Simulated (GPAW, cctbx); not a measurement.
# How far are the atoms of RbMgF3 from free atoms?

Question: by how much does bonding change the X-ray structure factors of RbMgF3, how firmly does DFT give the change, and what does a routine refinement make of it?

The structure was built from the perovskite structure type, with a starting volume within about 10 % of a database entry's, and then relaxed; it need not be the stable form. All numbers below are calculated.

### 1. Find the equilibrium geometry

The density hangs on the geometry, so cell and atoms are relaxed first, with the symmetry held. The cutoff is set higher than for the density because stress converges slowly with plane waves.

Settings: GPAW 26.7.0, PBE, 900 eV, 4×4×4 k-points, Fermi–Dirac width 0.05 eV, BFGS to 0.03 eV/Å.

```text
cell
1.0
     4.206314770    0.000000000    0.000000000
     0.000000000    4.206314770    0.000000000
     0.000000000    0.000000000    4.206314770
Rb Mg F
1 1 3
Direct
0.000000000 0.000000000 0.000000000
0.500000000 0.500000000 0.500000000
0.000000000 0.500000000 0.500000000
0.500000000 0.000000000 0.500000000
0.500000000 0.500000000 0.000000000
```

```console
$ OMP_NUM_THREADS=1 mpirun -n 4 gpaw python run.py > gpaw.log
```

```text
BFGS:    0      -24.151729        0.395890
BFGS:    1      -24.156874        0.379005
BFGS:    2      -24.178779        0.042276
BFGS:    3      -24.184162        0.003762
cell  4.1067 4.1067 4.1067  90.00 90.00 90.00
volume 69.258 A^3, largest force 0.000 eV/A, largest stress 0.04 GPa
```

After 3 steps the volume has changed by -6.9 % and the energy by -0.032 eV; the largest stress left is 0.04 GPa. It took 20 s on 4 cores of Arm Neoverse V2 (shared host), peak memory 0.8 GiB.

Relaxed structure: Pm-3m (no. 221), a = 4.1067 Å, b = 4.1067 Å, c = 4.1067 Å, α = 90.00°, β = 90.00°, γ = 90.00°.

```
atom  mult.    x    y    z
 Rb1      1    0    0    0
 Mg1      1  1/2  1/2  1/2
  F1      3    0  1/2  1/2
```

### 2. Density and charge transfer

X-rays see the whole electron density, so the PAW density is rebuilt with its core regions. Subtracting spherical free atoms from the same code cancels the cores and leaves the deformation density Δρ, the part due to bonding.

Settings: PBE, 550 eV, 5×5×5 k-points, Fermi–Dirac width 0.05 eV; primitive cell of 5 atoms.

```console
$ OMP_NUM_THREADS=1 mpirun -n 4 gpaw python run.py > gpaw.log
```

```text
|iter:   1|       0s |  -25.288062 | -0.21 |       |
|iter:   2|       0s |  -24.917925 | -1.71 | -1.17 |
|iter:   3|       0s |  -23.864400 | -0.52 | -1.21 |
...
|iter:   7|       1s |  -23.900847c| -5.57 | -3.37 |
|iter:   8|       2s |  -23.900851c| -6.47 | -3.99 |
|iter:   9|       2s |  -23.900851c| -7.70c| -5.01c|
```

```text
grid (48, 48, 48)  electrons 76.000  moved by bonding 1.022 e
deformation density beyond 0.5 A of the nuclei: max 0.176, min -0.074 e/A^3
atom        x       y       z   Voronoi charge  moment
Rb1    0.0000  0.0000  0.0000      0.208       0.00
Mg2    0.5000  0.5000  0.5000      0.374       0.00
F 3    0.0000  0.5000  0.5000     -0.194       0.00
F 4    0.5000  0.0000  0.5000     -0.194       0.00
F 5    0.5000  0.5000  0.0000     -0.194       0.00
mean inner potential of superposed free atoms 15.098 V
total magnetic moment 0.000 muB
```

Deformation density in a plane through the shortest contact of the Mg atom at the origin, in 0.01 e/Å³ (clipped at ±99); x from -1.6 to 3.7 Å, y from 2.4 down to -2.4 Å:

```text
 -2  -1   3  13   .   .  14   3  -1  -2  -2  -2  -2  -1   4  13
 -2   0   4  13   .   .  11   4   0  -2  -2  -2  -2   0   5   9
 -2  -1   2  10   9   7  12   3  -1  -2  -2  -2  -2  -1   3  13
 -1  -2  -2   2   6   7   2  -2  -2  -1   0   0  -1  -2  -1   3
  3  -1  -4  -6  -4  -3  -5  -5  -1   3   5   5   3  -2  -5  -5
 14   5  -4  -4   .   .  -4  -4   4  14   .   .  13   3  -5  -3
  4   9  -2   0   .   .   1  -3   8  10   .   .  14   6  -3   1
 14   5  -4  -4   .   .  -4  -4   4  14   .   .  13   3  -5  -3
  3  -1  -4  -6  -4  -3  -5  -5  -1   3   5   5   3  -2  -5  -5
 -1  -2  -2   2   6   7   2  -2  -2  -1   0   0  -1  -2  -1   3
 -2  -1   2  10   9   7  12   3  -1  -2  -2  -2  -2  -1   3  13
 -2   0   4  13   .   .  11   4   0  -2  -2  -2  -2   0   5   9
 -2  -1   3  13   .   .  14   3  -1  -2  -2  -2  -2  -1   4  13
```

Atoms in or within 0.15 Å of the plane: Mg (0.0, 0.0), F (2.0, 0.0), F (0.0, 2.0), F (0.0, -2.0) Å. Dots mark points within about 0.45 Å of a nucleus; large values next to them are atomic features.

F gains most (-0.19 e) and Mg loses most (+0.37 e); F is the most electronegative element, but the order of the others doesn't follow electronegativity. Such charges fall far short of formal ones, since overlapping free atoms already put density on their neighbours. Along the shortest contact from the Mg atom at the map's origin, Mg–F at 2.05 Å, Δρ is +0.02 e/Å³ at the midpoint and highest, +0.17, 1.47 Å from Mg (points within 0.5 Å of a nucleus left out): little piles up between the atoms, as in an ionic contact (the run has a band gap). At the midpoints of other shortest contacts it is -0.01 (Rb–F, 2.90 Å) and -0.03 (F–F, 2.90 Å) e/Å³. Point values carry grid noise of about 0.01 e/Å³. The run needed 9 iterations, 5.9 s.

### 3. From the density to structure factors

The Fourier components of Δρ, added to those of the free atoms, give the static X-ray structure factors; the Mott–Bethe relation turns them into the Fourier components V of the potential that fast electrons feel.

```text
static structure factors of the conventional cell: F in electrons, V (Mott-Bethe) in volts
   h  k  l      d  |F| table  |F| free   |F| DFT   change   |V| free  |V| DFT  change %
   0  1  0  4.1067    14.933    14.954    14.831   -0.123     1.167    1.304     11.7
   0  1  1  2.9039    32.610    32.662    32.337   -0.325     4.095    4.276      4.4
   1  1  1  2.3710    39.839    39.727    40.447    0.720     4.566    4.298     -5.9
   0  2  0  2.0534    53.463    53.331    53.879    0.547     6.325    6.172     -2.4
   0  2  1  1.8366    12.950    13.016    12.874   -0.142     0.666    0.698      4.7
   1  2  1  1.6766    27.611    27.614    27.554   -0.060     2.304    2.315      0.5
   0  2  2  1.4519    43.783    43.713    43.786    0.073     4.504    4.494     -0.2
   1  2  2  1.3689    12.168    12.197    12.191   -0.006     0.472    0.472      0.2
   0  3  0  1.3689    12.168    12.197    12.089   -0.108     0.472    0.485      2.8
   0  3  1  1.2987    24.817    24.782    24.828    0.046     1.698    1.693     -0.3
   1  3  1  1.2382    26.832    26.848    26.805   -0.044     2.552    2.556      0.2
   2  2  2  1.1855    37.870    37.841    37.802   -0.039     3.549    3.553      0.1
   0  3  2  1.1390    11.790    11.785    11.771   -0.014     0.362    0.363      0.3
   1  3  2  1.0976    22.776    22.721    22.727    0.006     1.378    1.377     -0.0
```

The largest X-ray change is +0.72 e on 111, 1.8 % of |F|. For electrons V goes as (Z − F)/g², so a change of F counts against Z − F, which is small at low angle and wherever the atoms' terms cancel: |V| of 010 moves by +11.7 % (1.17 to 1.30 V) against -0.8 % in |F|. The tabulated Hartree–Fock atoms differ from the free DFT atoms by up to 0.13 e, so the choice of reference atom matters too.

### 4. The functional ladder

The same geometry is run with other functionals, to see whether the bonding signal is larger than the spread between approximations. Free atoms are LDA for LDA and PBE otherwise; meta-GGAs and hybrids keep PBE cores. Any other changed setting is in the row's label.

| run | ΔF 111 (e) | ΔF 020 (e) | ΔF 011 (e) | q(F) (e) | moved (e) | time |
| --- | --- | --- | --- | --- | --- | --- |
| PBE | +0.720 | +0.547 | -0.325 | -0.194 | 1.022 | 5.9 s |
| LDA | +0.655 | +0.482 | -0.317 | -0.187 | 0.944 | 5.6 s |
| SCAN | +0.773 | +0.611 | -0.344 | -0.205 | 1.100 | 30 s |
| PBE 150 eV (unsound) | -1.225 | -1.724 | +0.160 | -0.113 | 4.523 | 3.6 s |

At the base's settings ΔF(111) spans +0.655 to +0.773 e, a spread of 16 % of the PBE value; over the three listed reflections the spread is at most 24 %, so sign and size hold across the functionals. The run marked unsound (cutoff far too low) misses ΔF(111) by 1.945 e. Times are from shared hosts.

### 5. What a spherical-atom refinement makes of it

Routine crystallography fits spherical atoms. To see the bias, intensities are simulated from tabulated atoms plus the DFT change ΔF, so that bonding alone can misfit (2324 reflections of the full sphere, merged to the counts below, to 0.5 Å, 1.5 % proportional noise plus counting noise, assumed isotropic U as listed, Δρ smeared by the mean U) and refined with cctbx over different ranges.

| range | data | R1 | GooF | U Rb1 (true 0.0085) | U Mg1 (true 0.0123) | U F1 (true 0.0132) | largest shift (Å) | Δρ max, min (e/Å³) |
| --- | --- | --- | --- | --- | --- | --- | --- | --- |
| all data | 86 | 0.0035 | 1.33 | 0.0085 | 0.0123 | 0.0131 | 0.0000 | 0.17, -0.11 |
| low resolution, d > 0.84 | 23 | 0.0045 | 2.02 | 0.0085 | 0.0120 | 0.0131 | 0.0000 | 0.10, -0.08 |
| high order, d < 0.75 | 54 | 0.0024 | 0.99 | 0.0085 | 0.0124 | 0.0131 | 0.0000 | 0.06, -0.06 |
| occupancies free, d > 0.7 | 38 | 0.0033 | 1.45 | 0.0085 | 0.0124 | 0.0137 | 0.0000 | 0.09, -0.06 |

With all data GooF is 1.33, so the misfit of spherical atoms stands above the noise; the top residual peak lies 0.43 Å from F and 2.10 Å from Mg. No U is off by more than 3 s.u. at low resolution. Symmetry fixes every coordinate, so the shifts are zero by construction. With Rb1 held at 1 and the scale free, the other occupancies refine to Mg1 1.005(0.004) and F1 1.016(0.005), on sites that are all full: they absorb part of the misfit, and only ratios to the fixed site mean anything.

### 6. Answer

Bonding moves 1.02 e in the primitive cell of RbMgF3 and changes the structure factors of the conventional cell in the table above by at most 0.72 e (111, 1.8 %). The shortest bond, Mg–F, has Δρ = +0.02 e/Å³ at its midpoint, which with the charge transfer marks a mainly ionic contact. At the base's settings ΔF(111) spans +0.655 to +0.773 e, a spread of 16 % of the PBE value; over the three listed reflections the spread is at most 24 %, so sign and size hold across the functionals. With all data GooF is 1.33, so the misfit of spherical atoms stands above the noise. Limits: static density, frozen cores, no spin–orbit coupling.

[Outputs are excerpts: Python notices, other lines and further rows are left out; steps that failed or that the build refused (PBEsol, TPSS) are not shown.]

[Logs are printed without paths, hosts, clocks, repeated set-up lines and the standing remarks that a program may print on its own settings, such as how far it seeks lower states.]
